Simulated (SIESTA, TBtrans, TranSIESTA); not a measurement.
# Transport through 5 atomic layers of GaAs(001), As-terminated, between Au(100) leads (relaxed at zero bias, lead layers held), part 3 of 6

A study of how the conductance of 5 atomic layers of GaAs(001), As-terminated, between Au(100) leads (relaxed at zero bias, lead layers held) changes with the level of theory. The current runs along the third cell vector; the first and last atoms are layers of the leads.

SIESTA 5.4.2, TranSIESTA 5.4.2 and TBtrans 5.4.2; PBE, numerical atomic orbitals (DZP), PseudoDojo norm-conserving files converted to PSML; other levels are named step by step (the session's first sound run).

So far. Step 2 (Relaxation with the leads held): The path lists 14 of the run's 15 geometries; the energy of the last one is missing from the table. From the first geometry to the last the energy changes by -0.338 eV. Step 3 (One principal layer of the lead): SIESTA lists orbital radii in bohr. The longest on the lead's atoms, 6.13 bohr, is 3.24 Å, so two such orbitals overlap up to 6.49 Å; the nearest atoms of layers two apart are 10.63 Å apart.

## Step 4: Self-consistent junction, 0 V, case PBE, DZP

This step: PBE, numerical atomic orbitals (DZP), PseudoDojo norm-conserving files converted to PSML; open system by non-equilibrium Green functions (TranSIESTA 5.4.2).

System of this step: 5 atomic layers of GaAs(001), As-terminated, between Au(100) leads as built, then relaxed. The cell holds 31 atoms: 26 Au, 3 As and 2 Ga. Its edges and angles: a = 4.170 Å, b = 4.170 Å, c = 33.843 Å, α = 90.0°, β = 90.0°, γ = 90.0°. Regions: left electrode layer, 8 atoms (8 Au); scattering region, 15 atoms (10 Au, 3 As and 2 Ga); right electrode layer, 8 atoms (8 Au). The structure's axis is c.

Now the junction itself. A periodic cycle gives a start, then the density is found from Green functions with open boundaries, summed on a complex contour that starts below the deepest valence shell.

DEV.fdf reads:

```
SystemLabel DEV
NumberOfAtoms 31
NumberOfSpecies 3
%block ChemicalSpeciesLabel
  1 79 Au
  2 33 As
  3 31 Ga
%endblock ChemicalSpeciesLabel
LatticeConstant 1.0 Ang
%block LatticeVectors
  4.170000 0.000000 0.000000
  0.000000 4.170000 0.000000
  0.000000 0.000000 33.843498
%endblock LatticeVectors
AtomicCoordinatesFormat Ang
%block AtomicCoordinatesAndAtomicSpecies
  0.000000 0.000000 1.042500 1
  2.085000 2.085000 1.042500 1
  2.085000 0.000000 3.127500 1
  0.000000 2.085000 3.127500 1
  0.000000 0.000000 5.212500 1
  2.085000 2.085000 5.212500 1
  2.085000 0.000000 7.297500 1
  0.000000 2.085000 7.297500 1
  0.000000 0.000000 9.311103 1
  2.085000 2.085000 9.296166 1
  2.085000 0.000000 11.217190 1
  0.000000 2.085000 11.473807 1
  0.000000 0.000000 13.072879 2
  2.085000 0.000000 14.497499 3
  2.085000 2.085000 15.883088 2
  -0.000000 2.085000 17.271809 3
  0.000000 0.000000 18.705725 2
  2.085000 0.000000 20.311167 1
  0.000000 2.085000 20.577560 1
  0.000000 -0.000000 22.487768 1
  2.085000 2.085000 22.515558 1
  2.085000 0.000000 24.528933 1
  0.000000 2.085000 24.528163 1
  0.000000 0.000000 26.545998 1
  2.085000 2.085000 26.545998 1
  2.085000 0.000000 28.630998 1
  0.000000 2.085000 28.630998 1
  0.000000 0.000000 30.715998 1
  2.085000 2.085000 30.715998 1
  2.085000 0.000000 32.800998 1
  0.000000 2.085000 32.800998 1
%endblock AtomicCoordinatesAndAtomicSpecies
XC.Functional GGA
XC.Authors PBE
PAO.BasisSize DZP
PAO.EnergyShift 0.01 Ry
PAO.SplitNorm 0.15
Mesh.Cutoff 300 Ry
ElectronicTemperature 300 K
Spin non-polarized
MaxSCFIterations 200
SCF.MustConverge true
SCF.DM.Tolerance 0.002
SCF.H.Tolerance 0.03 eV
TS.SCF.DM.Tolerance 0.0001
TS.SCF.H.Tolerance 2.205e-04 Ry
SCF.Mixer.Method Pulay
SCF.Mixer.Weight 0.05
SCF.Mixer.History 10
WriteMullikenPop 1
%block kgrid.MonkhorstPack
  6 0 0 0.0
  0 6 0 0.0
  0 0 2 0.0
%endblock kgrid.MonkhorstPack
%block TS.Elecs
  Left
  Right
%endblock TS.Elecs
%block TS.Elec.Left
  HS ELEC.TSHS
  DM-init bulk
  chemical-potential Left
  semi-inf-direction -A3
  electrode-position 1
  bulk true
  Eta 0.0001 eV
  Out-of-core true
  tbt.Out-of-core false
%endblock TS.Elec.Left
%block TS.Elec.Right
  HS ELEC.TSHS
  DM-init bulk
  chemical-potential Right
  semi-inf-direction +A3
  electrode-position end -1
  bulk true
  Eta 0.0001 eV
  Out-of-core true
  tbt.Out-of-core false
%endblock TS.Elec.Right
%block TS.ChemPots
  Left
  Right
%endblock TS.ChemPots
%block TS.ChemPot.Left
  mu V/2
  contour.eq
    begin
      C-Left
      T-Left
    end
%endblock TS.ChemPot.Left
%block TS.Contour.C-Left
  part circle
  from -130.0 eV + V/2 to -10 kT + V/2
  points 40
  method g-legendre
%endblock TS.Contour.C-Left
%block TS.Contour.T-Left
  part tail
  from prev to inf
  points 10
  method g-fermi
%endblock TS.Contour.T-Left
%block TS.ChemPot.Right
  mu -V/2
  contour.eq
    begin
      C-Right
      T-Right
    end
%endblock TS.ChemPot.Right
%block TS.Contour.C-Right
  part circle
  from -130.0 eV - V/2 to -10 kT - V/2
  points 40
  method g-legendre
%endblock TS.Contour.C-Right
%block TS.Contour.T-Right
  part tail
  from prev to inf
  points 10
  method g-fermi
%endblock TS.Contour.T-Right
TS.Elecs.Neglect.Principal true
TS.Contours.Eq.Pole 2.5 eV
%block TS.Contours.nEq
  neq
%endblock TS.Contours.nEq
%block TS.Contour.nEq.neq
  part line
  from -|V|/2 - 5 kT to |V|/2 + 5 kT
  delta 0.02 eV
  method mid-rule
%endblock TS.Contour.nEq.neq
Diag.ParallelOverK true
SaveElectrostaticPotential true
DM.UseSaveDM true
SolutionMethod transiesta
TS.Voltage 0 eV
TS.SCF.dQ.Converge false
TS.Contours.nEq.Eta 0.005 eV
```

The run is started by

```console
$ OMP_NUM_THREADS=1 mpirun -n 4 siesta DEV.fdf > dzp.scf0.out
```

Output:

```text
[set-up: chosen lines alone; mixer, timer, moment and ruler lines and repeats of a warning are left out throughout]
                           *  WELCOME TO SIESTA  *
reinit: Reading from file DEV.fdf
reinit: System Label: DEV
Semicore shell(s) with  8 electrons included in the valence for Au
Semicore shell(s) with 10 electrons included in the valence for As
Semicore shell(s) with 10 electrons included in the valence for Ga
# WARNING: This information might be incomplete!
siesta: System type = bulk
initatomlists: Number of atoms, orbitals, and projectors:     31   584   740
redata: Spin configuration                          = none
redata: Mesh Cutoff                                 =   300.0000 Ry
redata: Max. number of SCF Iter                     =      200
Total number of electrons:   565.000000
siesta: k-grid: Number of k-points = 46
Electrode: Left has very few k-points in the semi-infinite direction, at least 20 is recommended.
ts: Voltage                                         =    0.0000 Volts
ts: Electronic temperature                          =  300.000000 K
ts: Solution method                                 =    BTD
ts:           >> Electrodes <<
ts: >> Left
ts:   Semi-infinite direction for electrode         = negative wrt. E3
ts:   Chemical shift                                =    0.000000 eV
ts:   Electronic temperature                        =  300.000000 K
ts:   Bulk H, S in electrode region                 =    T
ts: >> Right
ts:   Semi-infinite direction for electrode         = positive wrt. E3
ts:   Chemical shift                                =    0.000000 eV
ts:   Electronic temperature                        =  300.000000 K
ts:   Bulk H, S in electrode region                 =    T
ts:            >> Residual contour <<
ts:    Number of poles                              =   16
ts:          >> Equilibrium contour <<
 Left principal cell is perfect!
 Right principal cell is perfect!
Attempting to read DM, EDM from TSDE file... Failed...
Attempting to read DM from file... Failed...
transiesta: Initialization run using siesta
InitMesh: MESH = 48 x 48 x 360 = 829440
InitMesh: Mesh cutoff (required, used) =   300.000   312.721 Ry
[...]
iscf     Eharris(eV)        E_KS(eV)     FreeEng(eV)     dDmax    Ef(eV) dHmax(eV)
   scf:    1  -115479.718963  -116905.962688  -116905.988012  1.753600  0.050835276.138148
   scf:    2   -78437.595516  -105918.987850  -105919.031086  8.433953  6.010483**********
   scf:    3  -118832.341273  -117523.924597  -117523.949512  8.496798  0.223069 67.393966
   scf:    4  -117602.406151  -117577.872520  -117577.899423  0.226496  0.088394 28.168578
   scf:    5  -117581.322836  -117582.443130  -117582.467594  0.121571 -0.047068 41.926737
   scf:    6  -117588.981670  -117586.864416  -117586.888518  0.053465 -0.110518 36.707927
   scf:    7  -117639.308855  -117619.141825  -117619.157773  0.380535 -1.454456 35.119797
   scf:    8  -117632.242097  -117632.819716  -117632.842727  0.248244 -2.207342  5.202889
   scf:    9  -117632.651489  -117632.753452  -117632.776634  0.013502 -2.221554  6.514521
   scf:   10  -117633.060876  -117633.150608  -117633.172174  0.040734 -2.195626  1.536383
   scf:   11  -117632.197609  -117632.824148  -117632.844531  0.021674 -2.193391  6.906747
   scf:   12  -117633.253409  -117633.189438  -117633.211238  0.022337 -2.238038  0.937133
   scf:   13  -117633.196986  -117633.199455  -117633.221463  0.005257 -2.240382  0.207395
   scf:   14  -117633.201701  -117633.201527  -117633.223720  0.009485 -2.255516  0.255234
   scf:   15  -117633.200382  -117633.202379  -117633.224559  0.005375 -2.258016  0.284358
   scf:   16  -117633.202692  -117633.203639  -117633.225854  0.001437 -2.261354  0.072859
   scf:   17  -117633.203674  -117633.203773  -117633.225970  0.000640 -2.262102  0.079052
   scf:   18  -117633.203901  -117633.203841  -117633.226030  0.000482 -2.263306  0.057034
   scf:   19  -117633.204092  -117633.203992  -117633.226160  0.001876 -2.263962  0.028376
SCF Convergence by DM+H criterion
max |DM_out - DM_in|         :     0.0018764754
max |H_out - H_in|      (eV) :     0.0283761980
SCF cycle converged after 19 iterations
[...]
*  WELCOME TO TRANSIESTA  *
[...]
transiesta: Initializing bulk DM in electrodes.
[...]
transiesta: Charge distribution, target =    565.00000
Total charge                  [Q]  :    565.02279
Device                        [D]  :    259.86236
Left                          [E1] :   150.85303
Left                 / device [C1] :     1.14673
Right                         [E2] :   150.85303
Right                / device [C2] :     1.16067
Other                         [O]  :      1.14697
Excess charge                [dQ]  :  2.27887E-02
ts-q:         D        E1        C1        E2        C2         dQ
ts-q:   260.570   150.853     1.495   150.853     1.476  0.139E+01
[...]
iscf     Eharris(eV)        E_KS(eV)     FreeEng(eV)     dDmax    Ef(eV) dHmax(eV)
ts-scf:    1  -137189.559857  -137189.242161  -137189.242161  0.262373 -2.263962 12.229591
ts-q:   258.899   150.853     1.137   150.853     1.175 -0.936E+00
ts-scf:    2  -137124.482112  -137171.282897  -137171.282897  0.387664 -2.263962 17.664622
[... further lines left out ...]
ts-q:   259.784   150.853     1.178   150.853     1.194  0.878E-02
ts-scf:    6  -137175.577957  -137178.000935  -137178.000935  0.028045 -2.263962  1.684076
ts-q:   259.881   150.853     1.191   150.853     1.188  0.113E+00
ts-scf:    7  -137179.004836  -137178.527757  -137178.527757  0.018265 -2.263962  0.621656
ts-q:   259.746   150.853     1.134   150.853     1.153 -0.114E+00
ts-scf:    8  -137174.326719  -137176.629292  -137176.629292  0.021379 -2.263962  2.432618
ts-q:   259.862   150.853     1.170   150.853     1.173  0.580E-01
ts-scf:    9  -137179.456121  -137178.049699  -137178.049699  0.018695 -2.263962  0.176965
ts-q:   259.866   150.853     1.170   150.853     1.170  0.585E-01
ts-scf:   10  -137178.526139  -137178.289482  -137178.289482  0.004462 -2.263962  0.388150
ts-q:   259.854   150.853     1.175   150.853     1.177  0.588E-01
ts-scf:   11  -137178.751275  -137178.522585  -137178.522585  0.003042 -2.263962  0.218841
ts-q:   259.873   150.853     1.176   150.853     1.176  0.775E-01
ts-scf:   12  -137178.764706  -137178.645505  -137178.645505  0.002097 -2.263962  0.463437
ts-q:   259.843   150.853     1.181   150.853     1.182  0.590E-01
ts-scf:   13  -137179.044407  -137178.852769  -137178.852769  0.003266 -2.263962  0.558517
ts-q:   259.855   150.853     1.174   150.853     1.175  0.573E-01
ts-scf:   14  -137178.435930  -137178.646574  -137178.646574  0.003358 -2.263962  0.033695
ts-q:   259.857   150.853     1.175   150.853     1.176  0.604E-01
ts-scf:   15  -137178.710725  -137178.678386  -137178.678386  0.000480 -2.263962  0.010119
ts-q:   259.856   150.853     1.175   150.853     1.176  0.601E-01
ts-scf:   16  -137178.684076  -137178.681254  -137178.681254  0.000156 -2.263962  0.006158
ts-q:   259.857   150.853     1.175   150.853     1.176  0.602E-01
ts-scf:   17  -137178.675984  -137178.678616  -137178.678616  0.000033 -2.263962  0.001062
SCF Convergence by DM+H criterion
max |DM_out - DM_in|         :     0.0000327812
max |H_out - H_in|      (eV) :     0.0010617389
     Q(TS) - Q(dev)          :     0.0601705229
SCF cycle converged after 17 iterations
[...]
siesta: E_KS(eV) =          -117633.0590
[...]
Max    2.249580    constrained
[...]
Max    2.249580    constrained
[...]
transiesta: Charge distribution, target =    565.00000
Total charge                  [Q]  :    565.06017
Device                        [D]  :    259.85660
Left                          [E1] :   150.85303
Left                 / device [C1] :     1.17490
Right                         [E2] :   150.85303
Right                / device [C2] :     1.17565
Other                         [O]  :      1.14697
Excess charge                [dQ]  :  6.01705E-02
[...]
siesta: Final energy (eV):
siesta:  Band Struct. =  -18233.091752
siesta:       Kinetic =   39687.222670
siesta:       Hartree =   54109.122258
siesta:         Edftu =       0.000000
siesta:       Eso     =       0.000000
siesta:    Ext. field =       0.000000
siesta:         Exch. =  -20266.113310
siesta:         Corr. =   -1231.951312
siesta:     Bulk bias =       0.000000
siesta:   Exch.-corr. =  -21498.064622
siesta:  Ion-electron = -150876.435336
siesta:       Ion-ion =  -39054.903995
siesta:       Ekinion =       0.000000
siesta: D3 dispersion =       0.000000
siesta:         Total = -117633.059025
ts:         E-dN  =       0.000000
ts:     Band Stru =   -8055.940436
ts:       Kinetic =   21220.536944
ts:      Ion-elec = -151955.369201
ts:         Total = -137178.678616
siesta:         Fermi =      -2.263962
siesta: Atomic forces (eV/Ang):
siesta:      1   -0.000000    0.000000   -0.007223
siesta:      2   -0.000000    0.000000   -0.007229
siesta:      3   -0.000000    0.000000   -0.005009
siesta:      4   -0.000000    0.000000   -0.005007
siesta:      5   -0.000000    0.000000   -0.045023
siesta:      6   -0.000000    0.000000    0.004642
siesta:      7   -0.000000    0.000000    1.910298
siesta:      8    0.000000   -0.000000    1.821422
siesta:      9    0.000000    0.000001   -2.050977
siesta:     10    0.000000    0.000000   -2.249580
siesta:     11   -0.000001   -0.000004   -0.056708
siesta:     12    0.000000    0.000004   -0.041647
siesta:     13    0.000002    0.000003    0.012875
siesta:     14    0.000000    0.000012    0.012525
siesta:     15   -0.000001   -0.000017    0.010316
siesta:     16   -0.000000    0.000009    0.020310
siesta:     17   -0.000002   -0.000023   -0.001778
siesta:     18    0.000000    0.000011    0.026405
siesta:     19    0.000000    0.000005    0.005994
siesta:     20   -0.000000    0.000000    0.066313
siesta:     21   -0.000000   -0.000001    0.054529
siesta:     22   -0.000000   -0.000000    1.868664
siesta:     23    0.000000    0.000000    1.846707
siesta:     24    0.000000   -0.000000   -1.671081
siesta:     25    0.000000    0.000000   -1.657501
siesta:     26   -0.000000    0.000000    0.048392
siesta:     27   -0.000000    0.000000    0.065834
siesta:     28   -0.000000    0.000000    0.005096
siesta:     29   -0.000000    0.000000    0.005091
siesta:     30   -0.000000    0.000000    0.007282
siesta:     31    0.000000    0.000000    0.007282
siesta: ----------------------------------------
siesta:    Tot   -0.000000   -0.000000    0.001215
[...]
WARNING: BASIS_ENTHALPY and BASIS_HARRIS_ENTHALPY files are deprecated. They will be removed in future releases.
[...]
Mulliken Atomic Populations:
Atom #   charge [q] valence [e]  Species
     1    -0.000000   19.000000  Au
     2    -0.000000   19.000000  Au
     3    -0.000000   19.000000  Au
     4    -0.000000   19.000000  Au
     5     0.000408   18.999592  Au
     6    -0.000449   19.000449  Au
     7    -0.000681   19.000681  Au
     8    -0.013241   19.013241  Au
     9     0.012475   18.987525  Au
    10    -0.017095   19.017095  Au
    11     0.028504   18.971496  Au
    12     0.170827   18.829173  Au
    13     0.095409   14.904591  As
    14    -0.611992   13.611992  Ga
    15     0.613027   14.386973  As
    16    -0.605742   13.605742  Ga
    17     0.096494   14.903506  As
    18     0.170691   18.829309  Au
    19     0.021840   18.978160  Au
    20     0.008732   18.991268  Au
    21    -0.009373   19.009373  Au
    22    -0.006088   19.006088  Au
    23     0.000418   18.999582  Au
    24    -0.007091   19.007091  Au
    25    -0.007972   19.007972  Au
    26     0.000249   18.999751  Au
    27     0.000477   18.999523  Au
    28     0.000000   19.000000  Au
    29     0.000000   19.000000  Au
    30     0.000000   19.000000  Au
    31     0.000000   19.000000  Au
--------------------
 Total    -0.060171
[...]
Job completed
Job completed
```

It took 7.7 min on 4 MPI ranks of Arm Neoverse V1, shared host; peak memory 1.3 GiB.

Numbers from this step:

| Quantity | Value |
| --- | --- |
| orbitals | 584 |
| excess charge of the open region | 0.0602 e |

The open region is not held to a fixed charge; it ends 0.060 electron over neutrality, which can shift levels.

(Part 3 of 6 ends here.)

[Logs are printed without paths, hosts, clocks, repeated set-up lines and the standing remarks that a program may print on its own settings, such as how far it seeks lower states.]

[Hosts, paths, dates, database ids (printed as entryN), source tags and the programs' standing remarks are cut or masked in the printed files.]

[The hand estimate by Mott's formula is printed only where it lies within 25 % of the full integral.]
